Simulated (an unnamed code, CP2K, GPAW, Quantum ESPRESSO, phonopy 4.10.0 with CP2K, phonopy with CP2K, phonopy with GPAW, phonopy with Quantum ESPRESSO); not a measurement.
# SnSe2 (P-6m2): frozen phonons in the unit cell, part 2 of 2

Aim: the zone-centre modes of SnSe2 (P-6m2) from the forces on displaced atoms, in more than one program.

Quantum ESPRESSO 7.5; DFT LDA, scalar-relativistic, plane waves, JTH PAW pseudopotentials (first level; the others are named where they enter).

So far, highest optical zone-centre mode (no LO-TO term) (cm⁻¹): step 5 (from forces to phonons, Quantum ESPRESSO LDA (own cell)) 226; step 8 (from forces to phonons, GPAW LDA (own cell)) 227.

**11. Displaced cells, CP2K LDA DZVP-MOLOPT-SR-GTH**

File forces.py:

```python
import os
import numpy as np
from ase.io import read, write
from ase.units import Rydberg
from ase.calculators.cp2k import CP2K
from glob import glob

INP = '''&FORCE_EVAL
 &DFT
  &XC
   &XC_FUNCTIONAL PADE
   &END
  &END
  &MGRID
   REL_CUTOFF 60
  &END
  &QS
   EPS_DEFAULT 1E-12
  &END
  &KPOINTS
   SCHEME MONKHORST-PACK 9 9 1
   GAMMA_CENTERED T
  &END
  &SCF
   EPS_SCF 2E-8
   SCF_GUESS ATOMIC
   ADDED_MOS 8
   &DIAGONALIZATION
   &END
   &MIXING
    METHOD BROYDEN_MIXING
    ALPHA 0.2
    NBUFFER 10
   &END
   &SMEAR
    METHOD FERMI_DIRAC
    ELECTRONIC_TEMPERATURE 1160
   &END
  &END
 &END
&END'''

def calculator(label):
    return CP2K(command='mpirun -n 2 cp2k.psmp -s', label=label, xc=None, basis_set='DZVP-MOLOPT-SR-GTH', basis_set_file='BASIS_MOLOPT',
                potential_file='GTH_POTENTIALS', pseudo_potential='GTH-PADE', cutoff=800 * Rydberg, max_scf=200,
                stress_tensor=False, print_level='MEDIUM', inp=INP)

forces = []
for name in sorted(glob('POSCAR-*')):
    atoms = read(name, format='vasp')
    atoms.calc = calculator(name.replace('POSCAR', 'disp'))
    forces.append(atoms.get_forces())
    print(name, 'energy', round(atoms.get_potential_energy(), 6), 'eV  largest force', round(float(abs(forces[-1]).max()), 5), 'eV/A', flush=True)
    atoms.calc.close()
np.save('forces.npy', np.array(forces))
```

File POSCAR:

```
Sn Se
 1.0000000000000000
     3.6869699020850590    0.0000000000000000    0.0000000000000000
    -1.8434849760425296    3.1930095837605297    0.0000000000000000
     0.0000000000000000    0.0000000000000000   20.0000000000000000
 Sn  Se 
   1   2
Direct
  0.3333333333333332  0.6666666666666666  0.5000000000000000
  0.6666666666666665  0.3333333333333333  0.5855215000000000
  0.6666666666666665  0.3333333333333333  0.4144785000000001
```

File displace.py:

```python
import phonopy
from phonopy.interface.calculator import read_crystal_structure, write_supercells_with_displacements

cell, info = read_crystal_structure('POSCAR', interface_mode='vasp')
ph = phonopy.Phonopy(cell, supercell_matrix=[1, 1, 1], primitive_matrix='P')
ph.generate_displacements(distance=0.02)
write_supercells_with_displacements('vasp', ph.supercell, ph.supercells_with_displacements)
ph.save('phonopy_disp.yaml')
print(len(ph.supercells_with_displacements), 'displaced supercells of', len(ph.supercell), 'atoms')
```

The run is started by

```console
> python displace.py
> python forces.py
```

Numbers from this step:

```
net force left over, by displaced cell : 0, 0, 0 eV/Å
```

The largest force components lie between 0.17 and 0.25 eV/Å.

**12. Force constants by phonopy, CP2K LDA DZVP-MOLOPT-SR-GTH**

File phonons.py:

```python
import numpy as np
import phonopy

ph = phonopy.load('phonopy_disp.yaml', produce_fc=False, is_nac=False)
f = np.load('forces.npy')
ph.forces = f - f.mean(axis=1, keepdims=True)
ph.produce_force_constants()
ph.symmetrize_force_constants()
ph.run_qpoints([[0, 0, 0]])
print('THz', np.round(ph.qpoints.frequencies[0], 3))
ph.set_irreps([0, 0, 0], degeneracy_tolerance=0.05)
ph.show_irreps()
```

The run is started by

```console
> python phonons.py
```

Worked out from the results:

```yaml
highest_optical_zone_centre_mode_no_lo_to_term: 224.0 cm⁻¹
lowest_optical_zone_centre_mode: -74.29 cm⁻¹
```

No LO-TO term; unit eigenvectors of the mass-weighted matrix. Modes at Γ, with each element's share of the kinetic energy (negative means imaginary):

```csv
mode,frequency (cm⁻¹),Sn %,Se %
1,-74.3,0,100
2,-74.3,0,100
3,0.0,43,57
4,0.0,43,57
5,0.0,43,57
6,138.6,57,43
7,138.6,57,43
8,199.5,0,100
9,224.0,57,43
```

The highest optical mode goes from 226.0 cm⁻¹ in the first level to 224.0 cm⁻¹ in the same cell.

**13. Side by side: Quantum ESPRESSO LDA JTH PAW 40 (own cell) and CP2K LDA DZVP-MOLOPT-SR-GTH 800**

Modes are paired by rank here, not by symmetry.

Worked out from the results:

```
root-mean-square difference : 1.9 cm⁻¹
largest difference          : 2.24 cm⁻¹
```

Mode numbers are those of the first run; the acoustic modes at Γ are left out. Frequencies side by side, by row:

```csv
q (reciprocal lattice),mode,Quantum ESPRESSO LDA JTH PAW 40 (own cell) (cm⁻¹),CP2K LDA DZVP-MOLOPT-SR-GTH 800 (cm⁻¹)
0 0 0,1,-76.11,-74.29
0 0 0,2,-76.11,-74.29
0 0 0,6,140.8,138.6
0 0 0,7,140.8,138.6
0 0 0,8,198.6,199.5
0 0 0,9,226,224
```

The largest difference on the solved modes is 2.2 cm⁻¹, 0.99 % of the first level's highest frequency.

**14. All levels side by side**

Results are set side by side.

Optical modes at the zone centre, no LO-TO term. Levels:

```csv
level,volume (Å³/atom),highest (cm⁻¹),median (cm⁻¹),lowest optical (cm⁻¹),imaginary modes
Quantum ESPRESSO LDA JTH PAW 40 (own cell),78.48,226,140.8,-76.1,2
GPAW LDA 600 (own cell),78.55,227.4,140.6,-77,2
CP2K LDA DZVP-MOLOPT-SR-GTH 800,78.48,224,138.6,-74.3,2
```

The highest mode spans 224.0 to 227.4 cm⁻¹ over the rows.

**15. Results**

* space group after relaxation: P-6m2
* highest and lowest optical mode, Quantum ESPRESSO LDA JTH PAW 40 (own cell): 226 and -76 cm⁻¹
* highest and lowest optical mode, GPAW LDA 600 (own cell): 227 and -77 cm⁻¹
* highest and lowest optical mode, CP2K LDA DZVP-MOLOPT-SR-GTH 800: 224 and -74 cm⁻¹
* highest optical zone-centre mode (no LO-TO term) (first level): 226.0 cm⁻¹

**Reading.** With Quantum ESPRESSO LDA the optical modes of SnSe2 at the zone centre run from 76i to 226 cm⁻¹, so the structure is a saddle point at this level. In the first level's cell, CP2K LDA DZVP-MOLOPT-SR-GTH 800 misses Quantum ESPRESSO LDA JTH PAW 40 by 0.84 % of its highest frequency (root mean square). Each in its own relaxed cell, GPAW LDA 600 misses Quantum ESPRESSO LDA JTH PAW 40 by 0.40 % of its highest frequency (root mean square). GPAW LDA 600 (own cell) and CP2K LDA DZVP-MOLOPT-SR-GTH 800 stand 1.1 % apart by the same measure. Imaginary modes count as negative numbers here; near zero a small change of the force constants moves a frequency far, so these shares overstate differences in soft modes and another measure could rank the levels otherwise. Where modes are paired by rank, a crossing of modes can hide larger changes than these shares show. Every level has imaginary modes at the zone centre, so this structure is a saddle point. These are harmonic frequencies at zero temperature: anharmonic shifts and linewidths and thermal expansion are left out. The sheet is repeated along c with vacuum between and no cut of the Coulomb interaction. The unnamed code's run uses PAW files made for PBE under another functional. The sheet was typed on a prototype. The electrons are smeared by 0.0999611 and 0.1 eV in the forces, which acts like an electron temperature; in a metal or semimetal, modes can move by several per cent with it and with the k mesh.

[Host names and launcher messages were left out of these logs when they were recorded.]

[Logs are printed without paths, hosts, clocks, repeated set-up lines and the standing remarks that a program may print on its own settings, such as how far it seeks lower states.]

[Hosts, paths, dates, database ids (printed as entryN), source tags and the programs' standing remarks are cut or masked in the printed files.]
